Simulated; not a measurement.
# Screened interactions in OsCl2 (1T sheet), part 2 of 3

Wanted: the parameters of a Hubbard-Kanamori model for OsCl2 (1T sheet).

Non-magnetic LDA, then constrained RPA, plane waves, PAW.

So far. Step 2 (LDA bands and orbital weights): The gap is indirect, with the least direct gap 0.03 eV higher. Step 3 (Constrained RPA: Os eg, bands c1 to c2, 6×6×1 mesh …): On the Os eg shell, screening brings the on-site interaction from 9.0 eV down to U = 2.41 eV.

### Step 4. Constrained RPA: Os t2g, bands v3 to v1, 6×6×1 mesh, medium accuracy

Level of this step: constrained RPA on LDA, plane waves, PAW.

Input file input.yaml:

```yaml
crystal:
  lattice:
    - [0.0, 2.5319672, 2.5319672]
    - [2.5319672, -2.5319672, 0.0]
    - [17.38503569, 17.38503569, -17.38503569]
  atoms:
    - { symbol: Os, position: [0.0, 0.0, 0.3180797022] }
    - { symbol: Cl, position: [0.3333333333, 0.6666666667, 0.3556983137] }
    - { symbol: Cl, position: [0.6666666667, 0.3333333333, 0.2804610906] }
  periodic: [true, true, false]
kpoints:
  mp_grid: { grid: [6, 6, 1] }
hamiltonian:
  xc: lda
scf:
  occupations: { method: gaussian, width: 0.08 }
  n_extra_bands: 19
  max_iter: 150
  lower_state_search: "off"
output:
  crpa:
    kmesh: [6, 6, 1]
    target_bands: [v3, v1]
    projections: [{ species: Os, l: d, shell: 5, orbitals: [dxz, dyz, dxy] }]
  local_orbitals:
    kmesh: [12, 12, 1]
    orbitals: [{ species: Os, l: d, shell: 5, orbitals: [dxz, dyz, dxy] }]
    window: { bands: [v3, v1] }
    seedname: lo
```

On the command line:

```console
dft run input.yaml --threads 4 --pin off --max-ram 14745MiB --backend cpu --events-out ev --progress --plain --runs-dir out
```

Numbers of over 12 decimals in the logs are rounded to 6 here.

Output:

```text
[...]
Crystal: 3 atoms, lattice volume = 334.359 Å³
Basis set: ecut = 420 eV, 6455 PW (Γ)
Bands: 34, of which v1, the nominal top of the filled ones, is band 15 counted from 1 (14 counted from 0)
Symmetry: 12 space group operations
[...]
k-points: 7 of 36
[...]
SCF iter   1: F=—  HF=-13206.174441 eV  |F-HF|=—  |Δ(HF+E_count)|=         —  Δρ=5.44e-3  dr2=5.51e-2  ethr=1.77e-3  ⟨swp⟩=11.3  Hψ=1900  notcnv=0  defer=54
[...]
SCF iter   7: F=-13206.160917 eV  HF=-13206.160917 eV  |F-HF|=4.37e-8  |Δ(HF+E_count)|=   1.37e-6  Δρ=3.56e-6  dr2=3.23e-8  ethr=3.33e-10  ⟨swp⟩=23.3  Hψ=2238  notcnv=0
SCF 1 converged in 7 iterations: F = -13206.160917 eV  dr2 = 3.23e-8
[...]
cRPA screening: q 1/36
cRPA screening: q 2/36
cRPA screening: q 8/36 (q-point 3)
cRPA screening: q 14/36 (q-point 4)
cRPA screening: q 17/36 (q-point 8)
cRPA screening: q 23/36 (q-point 9)
cRPA screening: q 35/36 (q-point 15)
SCF converged after 7 iterations
Free energy (F): -13206.160917 eV
[...]
Internal energy: -13206.160917 eV  (E = F + TS)
E sigma→0 (E₀):  -13206.160917 eV
Fermi energy:    -3.941044 eV
[...]
--- Band table (eV; the first three rows and the last of 7) ---
  k-point 0: bands = [... 11 lower, -8.9081, -6.4293, -6.4293, -4.9340, -2.2737, -2.2737, -1.4780 (-1.4780°), -0.5521 (-0.5525°), ... 15 higher]
  k-point 1: bands = [... 11 lower, -8.6923, -6.1949, -5.8229, -4.6906, -3.1914, -2.5767, -0.7345 (-0.7346°), -0.0469 (-0.0482°), ... 15 higher]
  k-point 2: bands = [... 11 lower, -8.9296, -6.1613, -5.3190, -4.9359, -3.0963, -2.5992, -0.2080 (-0.2080°), 0.8232 (0.8231°), ... 15 higher]
  k-point 6: bands = [... 11 lower, -9.9659, -5.9559, -5.0435, -5.0435, -2.8518, -2.8518, 1.1639, 2.3890, ... 15 higher]
  ° read free of the cell's end (the report's vacuum.weakly_bound_levels)
[...]
χ-basis size per q: N_G = 1182..1236
[...]
Site 0, 5D, 3 of 5 d orbitals (Wannier functions 1, 2, 3; wannier90's mr 2, 3, 5):
      screened: U = 2.8532 eV, U' = 2.2486 eV, J = 0.2688 eV
      screened, to within: U = 7.9e-3 eV, U' = 7.9e-3 eV, J = 8.6e-4 eV
      bare: V = 11.1282 eV, V' = 10.2229 eV, J = 0.4095 eV
[...]
```

It took 91 s on 4 threads of Arm Neoverse V1, shared host; peak memory 1.7 GiB.

This step gave:

- U: 2.853 eV
- U prime (inter-orbital): 2.249 eV
- J: 0.2688 eV
- bare V: 11.13 eV
- bare J: 0.4095 eV
- stated bound on U: 0.007819 eV
- U over bare V: 0.2564
- electrons in the window: 6
- head of the constrained inverse dielectric matrix: 0.6010
- least eigenvalue of the projection's overlap: 0.6563
- target functions: 3
- bands in the sums: 30
- r.m.s. miss of the model bands: 2.36e-4 eV
- width of the target bands: 1.766 eV
- weight of the projected orbitals in the window: 0.8566

On the Os t2g shell, screening brings the on-site interaction from 11.1 eV down to U = 2.85 eV.

Kanamori averages over each shell's functions. Crpa shells, by row:

| site | element | shell | orbitals | U (eV) | U' (eV) | J (eV) | bare V (eV) | bare V' (eV) | bare J (eV) | bound on U (eV) |
| --- | --- | --- | --- | --- | --- | --- | --- | --- | --- | --- |
| 1 | Os | 5D | 3 | 2.853 | 2.249 | 0.2688 | 11.13 | 10.22 | 0.4095 | 0.007819 |

Density-density elements U_iijj, eV. U matrix, by row:

| orbital | Os1 dxz | Os1 dyz | Os1 dxy |
| --- | --- | --- | --- |
| Os1 dxz | 2.853 | 2.249 | 2.249 |
| Os1 dyz | 2.249 | 2.853 | 2.249 |
| Os1 dxy | 2.249 | 2.249 | 2.853 |

Exchange elements U_ijji, eV. J matrix, by row:

| orbital | Os1 dxz | Os1 dyz | Os1 dxy |
| --- | --- | --- | --- |
| Os1 dxz | - | 0.269 | 0.269 |
| Os1 dyz | 0.269 | - | 0.269 |
| Os1 dxy | 0.269 | 0.269 | - |

Projected local orbitals of the target window. Electronic bands along the path, in eV, zero at the Fermi level; # counts the bands kept:

| point | #1 | #2 | #3 |
| --- | --- | --- | --- |
| Γ | -2.49 | -2.49 | -0.99 |
| halfway | -2.22 | -1.52 | -0.75 |
| M | -2.24 | -1.50 | -1.41 |
| halfway | -1.93 | -1.38 | -1.33 |
| K | -2.01 | -1.10 | -1.10 |
| halfway | -1.89 | -1.53 | -0.91 |
| Γ | -2.49 | -2.49 | -0.99 |

The same for Kohn-Sham, solved directly:

| point | #1 | #2 | #3 |
| --- | --- | --- | --- |
| Γ | -2.49 | -2.49 | -0.99 |
| M | -2.24 | -1.50 | -1.41 |
| K | -2.01 | -1.10 | -1.10 |
| Γ | -2.49 | -2.49 | -0.99 |

The first set of electronic bands as a text plot (rows in eV):

```
   -0.8 |     ******                                  *****
   -0.8 |                                                  **
   -0.9 |   **      **                              **
   -1.0 |***                                                 ****
   -1.1 |             **                   **
   -1.1 |                             *****  **
   -1.2 |                            ***   **  *****
   -1.3 |               **          *
   -1.3 |             ****      ****              **
   -1.4 |           **    ******  *          *****
   -1.5 |         **        ******
   -1.6 |                                           **
   -1.6 |
   -1.7 |       **                             ***
   -1.8 |                                         **  ***
   -1.9 |                                    **     **
   -1.9 |     **                  ****     **         ***
   -2.0 |                       **    *****              **
   -2.1 |                                                **
   -2.2 |                      *
   -2.2 |   **  ***************                            **
   -2.3 |     **
   -2.4 | ****                                               ***
   -2.5 |***                                                 ****
         Γ                   M           K                      Γ
```

Onsite levels, by row:

| orbital | level less Fermi level (eV) |
| --- | --- |
| Os1 dxz | -1.549 |
| Os1 dyz | -1.549 |
| Os1 dxy | -1.549 |

Largest distinct elements between sites. Hoppings, by row:

| from | to | cell | distance (Å) | t (eV) |
| --- | --- | --- | --- | --- |
| Os1 dyz | Os1 dyz | 1 0 0 | 3.581 | -0.1595 |
| Os1 dxz | Os1 dxz | -2 -2 0 | 7.161 | -0.121 |
| Os1 dxz | Os1 dyz | 0 -1 0 | 3.581 | 0.1135 |
| Os1 dxz | Os1 dyz | -1 0 0 | 3.581 | 0.067 |
| Os1 dxy | Os1 dyz | -1 1 0 | 6.202 | 0.0596 |
| Os1 dyz | Os1 dyz | -1 -1 0 | 3.581 | 0.0489 |
| Os1 dxz | Os1 dxy | 0 2 0 | 7.161 | -0.012 |
| Os1 dyz | Os1 dyz | 1 -1 0 | 6.202 | -0.0103 |
| Os1 dxz | Os1 dxz | 2 3 0 | 9.474 | -0.0054 |
| Os1 dxy | Os1 dxz | 2 3 0 | 9.474 | 0.0044 |
| Os1 dxz | Os1 dyz | 0 -2 0 | 7.161 | -0.0037 |
| Os1 dxy | Os1 dxz | 3 0 0 | 10.74 | 0.0034 |

### Step 5. Constrained RPA: Os d, bands v3 to c2, 6×6×1 mesh, medium accuracy

input.yaml, the sections that differ from step 4:

```yaml
output:
  crpa:
    kmesh: [6, 6, 1]
    target_bands: [v3, c2]
    projections: [{ species: Os, l: d, shell: 5 }]
  local_orbitals:
    kmesh: [12, 12, 1]
    orbitals: [{ species: Os, l: d, shell: 5 }]
    window: { bands: [v3, c2] }
    seedname: lo
# crystal, kpoints, hamiltonian, scf: as in step 4
```

Output:

```text
[...]
Crystal: 3 atoms, lattice volume = 334.359 Å³
Basis set: ecut = 420 eV, 6455 PW (Γ)
Bands: 34, of which v1, the nominal top of the filled ones, is band 15 counted from 1 (14 counted from 0)
Symmetry: 12 space group operations
[...]
k-points: 7 of 36
[...]
SCF iter   1: F=—  HF=-13206.174441 eV  |F-HF|=—  |Δ(HF+E_count)|=         —  Δρ=5.44e-3  dr2=5.51e-2  ethr=1.77e-3  ⟨swp⟩=11.3  Hψ=1900  notcnv=0  defer=54
[...]
SCF iter   7: F=-13206.160917 eV  HF=-13206.160917 eV  |F-HF|=4.37e-8  |Δ(HF+E_count)|=   1.37e-6  Δρ=3.56e-6  dr2=3.23e-8  ethr=3.33e-10  ⟨swp⟩=23.3  Hψ=2238  notcnv=0
SCF 1 converged in 7 iterations: F = -13206.160917 eV  dr2 = 3.23e-8
[...]
cRPA screening: q 1/36
cRPA screening: q 2/36
cRPA screening: q 8/36 (q-point 3)
cRPA screening: q 14/36 (q-point 4)
cRPA screening: q 17/36 (q-point 8)
cRPA screening: q 23/36 (q-point 9)
cRPA screening: q 35/36 (q-point 15)
SCF converged after 7 iterations
Free energy (F): -13206.160917 eV
[...]
Internal energy: -13206.160917 eV  (E = F + TS)
E sigma→0 (E₀):  -13206.160917 eV
Fermi energy:    -3.941044 eV
[...]
--- Band table (eV; the first three rows and the last of 7) ---
  k-point 0: bands = [... 11 lower, -8.9081, -6.4293, -6.4293, -4.9340, -2.2737, -2.2737, -1.4780 (-1.4780°), -0.5521 (-0.5525°), ... 15 higher]
  k-point 1: bands = [... 11 lower, -8.6923, -6.1949, -5.8229, -4.6906, -3.1914, -2.5767, -0.7345 (-0.7346°), -0.0469 (-0.0482°), ... 15 higher]
  k-point 2: bands = [... 11 lower, -8.9296, -6.1613, -5.3190, -4.9359, -3.0963, -2.5992, -0.2080 (-0.2080°), 0.8232 (0.8231°), ... 15 higher]
  k-point 6: bands = [... 11 lower, -9.9659, -5.9559, -5.0435, -5.0435, -2.8518, -2.8518, 1.1639, 2.3890, ... 15 higher]
  ° read free of the cell's end (the report's vacuum.weakly_bound_levels)
[...]
χ-basis size per q: N_G = 1182..1236
[...]
Site 0, 5D, 5 of 5 d orbitals (Wannier functions 1, 2, 3, 4, 5; wannier90's mr 1, 2, 3, 4, 5):
      screened: U = 3.7970 eV, U' = 3.2047 eV, J = 0.2620 eV
      screened d-shell averages: U_bar = F0 = 3.3231 eV, J_bar = 0.3805 eV
      screened, to within: U = 1.2e-2 eV, U' = 1.2e-2 eV, J = 5.5e-4 eV
      screened d-shell averages, to within: U_bar = 1.1e-2 eV, J_bar = 7.9e-4 eV
      bare: V = 10.8792 eV, V' = 10.0175 eV, J = 0.3673 eV
      bare d-shell averages: V_bar = F0 = 10.1898 eV, J_bar = 0.5396 eV
[...]
```

Run time: 2.7 min. Hardware: 4 threads; peak memory 1.8 GiB.

This step gave:

| Item | Value |
| --- | --- |
| U | 3.797 eV |
| U prime (inter-orbital) | 3.205 eV |
| J | 0.2620 eV |
| bare V | 10.88 eV |
| bare J | 0.3673 eV |
| stated bound on U | 0.01174 eV |
| U over bare V | 0.3490 |
| electrons in the window | 6 |
| head of the constrained inverse dielectric matrix | 0.7033 |
| least eigenvalue of the projection's overlap | 0.5492 |
| target functions | 5 |
| bands in the sums | 34 |
| r.m.s. miss of the model bands | 7.60e-4 eV |
| width of the target bands | 4.156 eV |
| weight of the projected orbitals in the window | 0.7533 |

On the Os d shell, screening brings the on-site interaction from 10.9 eV down to U = 3.80 eV.

Kanamori averages over each shell's functions. Crpa shells, by row:

| site | element | shell | orbitals | U (eV) | U' (eV) | J (eV) | bare V (eV) | bare V' (eV) | bare J (eV) | bound on U (eV) |
| --- | --- | --- | --- | --- | --- | --- | --- | --- | --- | --- |
| 1 | Os | 5D | 5 | 3.797 | 3.205 | 0.262 | 10.88 | 10.02 | 0.3673 | 0.01174 |

Density-density elements U_iijj, eV. U matrix, by row:

| orbital | Os1 dz2 | Os1 dxz | Os1 dyz | Os1 dx2-y2 | Os1 dxy |
| --- | --- | --- | --- | --- | --- |
| Os1 dz2 | 3.494 | 3.258 | 3.258 | 2.899 | 3.055 |
| Os1 dxz | 3.258 | 3.999 | 3.335 | 3.123 | 3.335 |
| Os1 dyz | 3.258 | 3.335 | 3.999 | 3.123 | 3.335 |
| Os1 dx2-y2 | 2.899 | 3.123 | 3.123 | 3.494 | 3.326 |
| Os1 dxy | 3.055 | 3.335 | 3.335 | 3.326 | 3.999 |

Exchange elements U_ijji, eV. J matrix, by row:

| orbital | Os1 dz2 | Os1 dxz | Os1 dyz | Os1 dx2-y2 | Os1 dxy |
| --- | --- | --- | --- | --- | --- |
| Os1 dz2 | - | 0.208 | 0.208 | 0.298 | 0.285 |
| Os1 dxz | 0.208 | - | 0.307 | 0.26 | 0.307 |
| Os1 dyz | 0.208 | 0.307 | - | 0.26 | 0.307 |
| Os1 dx2-y2 | 0.298 | 0.26 | 0.26 | - | 0.182 |
| Os1 dxy | 0.285 | 0.307 | 0.307 | 0.182 | - |

Projected local orbitals of the target window. The electronic bands at the labelled points (eV, zero at the Fermi level; v1 is the highest filled band, c1 the lowest empty one):

| point | v3 | v2 | v1 | c1 | c2 |
| --- | --- | --- | --- | --- | --- |
| Γ | -2.49 | -2.49 | -0.99 | 1.67 | 1.67 |
| halfway | -2.22 | -1.52 | -0.75 | 0.56 | 1.25 |
| M | -2.24 | -1.50 | -1.41 | 1.59 | 1.61 |
| halfway | -1.93 | -1.38 | -1.33 | 1.19 | 1.42 |
| K | -2.01 | -1.10 | -1.10 | 1.09 | 1.09 |
| halfway | -1.89 | -1.53 | -0.91 | 0.79 | 0.82 |
| Γ | -2.49 | -2.49 | -0.99 | 1.67 | 1.67 |

The same for Kohn-Sham, solved directly:

| point | v3 | v2 | v1 | c1 | c2 |
| --- | --- | --- | --- | --- | --- |
| Γ | -2.49 | -2.49 | -0.99 | 1.67 | 1.67 |
| M | -2.24 | -1.50 | -1.41 | 1.59 | 1.61 |
| K | -2.01 | -1.10 | -1.10 | 1.09 | 1.09 |
| Γ | -2.49 | -2.49 | -0.99 | 1.67 | 1.67 |

The first set of electronic bands as a text plot (rows in eV):

```
    1.6 |+++++            ++++++++                           ++++
    1.4 |     ++      ++++++    +++++                      +++++
    1.2 |   ++  ++++++  ++        ++ +++   +++++++       ++
    1.1 |                           +++++++++     ++       ++
    0.9 |     ++      ++                     +++++  +++++
    0.7 |           ++                            +++++++++
    0.5 |       ++++
    0.4 |
    0.2 |
    0.0 |
   -0.2 |
   -0.3 |
   -0.5 |
   -0.7 |       ****                                  *****
   -0.8 |   ****    **                              **     **
   -1.0 |***          **                *******              ****
   -1.2 |               **           ****  **  *****
   -1.4 |           *****************        *******
   -1.5 |         **        *******                 **
   -1.7 |       **                             ***    ***
   -1.9 |     **                  ****       **   *******
   -2.1 |                      ***    *******            **
   -2.2 |   *******************                            **
   -2.4 |*****                                               ****
         Γ                   M           K                      Γ
```

[end of part 2 of 3]

[Paths, hosts, dates, memory and timing lines, banners, echoed tables and standing remarks are left out of the program output.]

[Logs are printed without paths, hosts, clocks, repeated set-up lines and the standing remarks that a program may print on its own settings, such as how far it seeks lower states.]

[Runs of the session that timed out or met a known fault of the program may be left out.]

[Hosts, paths, dates, database ids (printed as entryN), source tags and the programs' standing remarks are cut or masked in the printed files.]
